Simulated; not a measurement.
# Simulated STM of Mo(331), part 2 of 2

What would an STM show on Mo(331) at several biases?

Plane-wave DFT, PBE-D3(BJ), built-in PAW (the session's first sound run).

So far. Step 2 (Relaxing the slab): The work function of the upper face is 4.25 eV.

## (3) Images and spectra (continued)

Band density in the cb plane at fractional x = 0.375, with atoms of Mo within 0.2 Å of it.

Ten steps, logarithmic in the rise over the least value, from '0' (0.00 Å⁻³) to '9' (0.43 Å⁻³), each cell a mean:
```
00001234567654457765443333456665543210000000
00001234566654556776433455444455543210000000
00001124456555556655434667544455543210000000
00001123456655555444445677655677643211000000
00001123456777654444446776557899854211000000
00001234457888864444455554457899864311000000
00011234567888865455655433357899864310000000
00112345566777755567765432356788754210000000
00123566766554444577765443456666543210000000
01134689876433334567764557776655432100000000
01235789986433344556544568876554321100000000
01235689986434444444443456776554321000000000
01234688875445665444433446776554321000000000
01234567764445664444444445566554311000000000
01124566553334554334454444556554321000000000
00123455543334444334454444456654321000000000
00123455554333444334454434456654321000000000
00123456654333344333444433456655421100000000
00123455655433444433444433446665432100000000
00112355665433344433455443456665432100000000
00012345666543334434455543456766432100000000
00012345677654333333445543457766532110000000
00011345677764334444444333467776542110000000
00001235678865445654433333467776543210000000
```
Columns run along c (16.0 Å, from fractional 0.23 to 0.85 of the cell), rows up along b (10.0 Å). Atoms in or near the plane, at fractional coordinates: Mo at (0.40, 0.74), Mo at (0.57, 0.84), Mo at (0.66, 0.75).

By hand: a state at energy E under a flat barrier decays with κ = 0.512 √(barrier in eV) Å⁻¹. For the window at +0.05 V the mean barrier is 4.25 − (+0.03) = 4.22 eV, so κ = 1.05 Å⁻¹ for states at the zone centre; the fit gives 1.07 Å⁻¹. The two agree.

Over the biases and setpoints the corrugation runs from 0.76 to 1.4 Å.

## (4) The same run with other settings

A run with a changed input: it repeats the earlier run that gave the images with kpoints.mp_grid.grid from [14, 6, 1] to [4, 2, 1]; its output block differs too.

input.yaml

```yaml
crystal:
  lattice:
    - [4.45477272, 0.0, 0.0]
    - [-2.22738636, 9.70895205, 0.0]
    - [0.0, 0.0, 25.6719147403]
  atoms:
    - { symbol: Mo, position: [0.263157895, 0.52631579, 0.3311011308] }
    - { symbol: Mo, position: [0.684210525, 0.36842105, 0.3451760366] }
    - { symbol: Mo, position: [0.10526316, 0.21052632, 0.3592509423] }
    - { symbol: Mo, position: [0.52631579, 0.05263158, 0.3733258481] }
    - { symbol: Mo, position: [0.94736842, 0.89473684, 0.3874007539] }
    - { symbol: Mo, position: [0.368421055, 0.73684211, 0.4014756596] }
    - { symbol: Mo, position: [0.789473685, 0.57894737, 0.4155505654] }
    - { symbol: Mo, position: [0.210526315, 0.42105263, 0.4296254712] }
[... 13 atom lines left out ...]
    - { symbol: Mo, position: [0.1055926259, 0.2115536486, 0.6199079641] }
    - { symbol: Mo, position: [0.5290580757, 0.0586169972, 0.6326437672] }
    - { symbol: Mo, position: [0.9490766397, 0.8987953406, 0.6448426108] }
    - { symbol: Mo, position: [0.3747397856, 0.7494167309, 0.6565672438] }
kpoints:
  mp_grid: { grid: [4, 2, 1] }
hamiltonian:
  xc: pbe
  dispersion: d3bj
scf:
  occupations: { method: fermi_dirac, width: 0.05 }
  convergence: { dr2_threshold: 1.0e-09 }
  n_extra_bands: 46
efield:
  axis: 3
  dipole_correction: true
  ramp_position: 0.97
  ramp_width: 0.06
output:
  band_densities: [{ e_range: [-0.4, 0] }, { e_range: [0, 0.4] }]
  write_potential: true
  write_density: true
  volumetric_format: npy
```

Command:

```console
dft run input.yaml --threads 4 --pin off --max-ram 12288MiB --backend cpu --events-out ev --progress --plain --runs-dir out
```

Run time: 28 s. Hardware: 4 threads of Intel Xeon 6975P-C (Granite Rapids), shared host; peak memory 4.1 GiB.

| quantity | this run | earlier run | difference |
| --- | --- | --- | --- |
| work function, upper face (eV) | 4.274 | 4.247 | 0.027 |
| work function, lower face (eV) | 4.143 | 4.124 | 0.019 |
| dipole along the normal (e·Å) | -0.03124 | -0.02936 | -0.0019 |
| decay constant at -0.4 V (Å⁻¹) | 1.132 | 1.106 | 0.026 |
| corrugation at -0.4 V, setpoint from 3 Å (Å) | 1.183 | 1.142 | 0.041 |
| decay constant at +0.4 V (Å⁻¹) | 1.067 | 1.068 | -0.0015 |
| corrugation at +0.4 V, setpoint from 3 Å (Å) | 1.290 | 1.299 | -0.0090 |

What moves beyond 0.01 in its unit (for the dipole 0.5 % and 5e-5 e·Å, for corrugations under 0.1 Å a tenth of their size): dipole along the normal (-0.00188 e·Å), corrugation at -0.4 V, setpoint from 3 Å (+0.0408 Å), work function, upper face (+0.0271 eV), decay constant at -0.4 V (+0.0259 Å⁻¹) and work function, lower face (+0.0193 eV).

The change shows in the results, which are not taken further.

## (5) A changed input

Another changed input: it repeats the earlier run that gave the images with total_charge to -1, scf.mixing.algorithm to anderson, scf.mixing.beta to 0.5, scf.mixing.ndim to 4 and crystal.symmetry to detect: false; its output block differs too.

Changes to input.yaml since step 4:

```diff
@@ -31,4 +31,5 @@
     - { symbol: Mo, position: [0.3747397856, 0.7494167309, 0.6565672438] }
+  symmetry: { detect: false }
 kpoints:
-  mp_grid: { grid: [4, 2, 1] }
+  mp_grid: { grid: [14, 6, 1] }
 hamiltonian:
@@ -40,2 +41,3 @@
   n_extra_bands: 46
+  mixing: { algorithm: anderson, beta: 0.5, ndim: 4 }
 efield:
@@ -50 +52,2 @@
   volumetric_format: npy
+total_charge: -1
```

Elapsed: 0.02 s, on 4 threads; peak memory 0.043 GiB.

The input was rejected at the start.

The program's message: “Error: efield: with total_charge ≠ 0 without external_charges — the saw-weighted dipole of a charged cell depends on the ramp position (the isolated-slab reference a dipole correction restores does no …”

## (6) Results

- work function: 4.25 eV
- filled states, sample bias -0.05 V, setpoint the mean density at 3 Å: corrugation 1.1 Å, highest over Mo
- filled states, sample bias -0.05 V, setpoint the mean density at 5 Å: corrugation 0.81 Å, highest over Mo
- filled states, sample bias -0.4 V, setpoint the mean density at 3 Å: corrugation 1.1 Å, highest over Mo
- filled states, sample bias -0.4 V, setpoint the mean density at 5 Å: corrugation 0.82 Å, highest over Mo
- filled states, sample bias -1.2 V, setpoint the mean density at 3 Å: corrugation 1.1 Å, highest over Mo
- filled states, sample bias -1.2 V, setpoint the mean density at 5 Å: corrugation 0.76 Å, highest over Mo
- empty states, sample bias +0.05 V, setpoint the mean density at 3 Å: corrugation 1.3 Å, highest over Mo
- empty states, sample bias +0.05 V, setpoint the mean density at 5 Å: corrugation 1.0 Å, highest over Mo
- empty states, sample bias +0.4 V, setpoint the mean density at 3 Å: corrugation 1.3 Å, highest over Mo
- empty states, sample bias +0.4 V, setpoint the mean density at 5 Å: corrugation 1.1 Å, highest over Mo
- empty states, sample bias +1.2 V, setpoint the mean density at 3 Å: corrugation 1.4 Å, highest over Mo
- empty states, sample bias +1.2 V, setpoint the mean density at 5 Å: corrugation 1.1 Å, highest over Mo

**Reading.** The bright spots lie over Mo in the filled states and over Mo in the empty states, with corrugations from 0.76 to 1.4 Å. Between 3 and 5 Å the density falls as exp(−2κz) with κ from 1.01 to 1.14 Å⁻¹, so the current drops by a factor of 7.5 to 9.7 per ångström. On this stepped face the corrugation is mostly the profile of the step. Windows of 0.1 eV or less hold few states of the mesh, so their images are sensitive to sampling. The Tersoff-Hamann model takes an s-wave tip and leaves out forces between tip and sample. The in-plane cell was held at the value typed in, not relaxed. Spin-orbit coupling is left out, which matters for the bands of elements this heavy.

[Logs are printed without paths, hosts, clocks, repeated set-up lines and the standing remarks that a program may print on its own settings, such as how far it seeks lower states.]

[Hosts, paths, dates, database ids (printed as entryN), source tags and the programs' standing remarks are cut or masked in the printed files.]
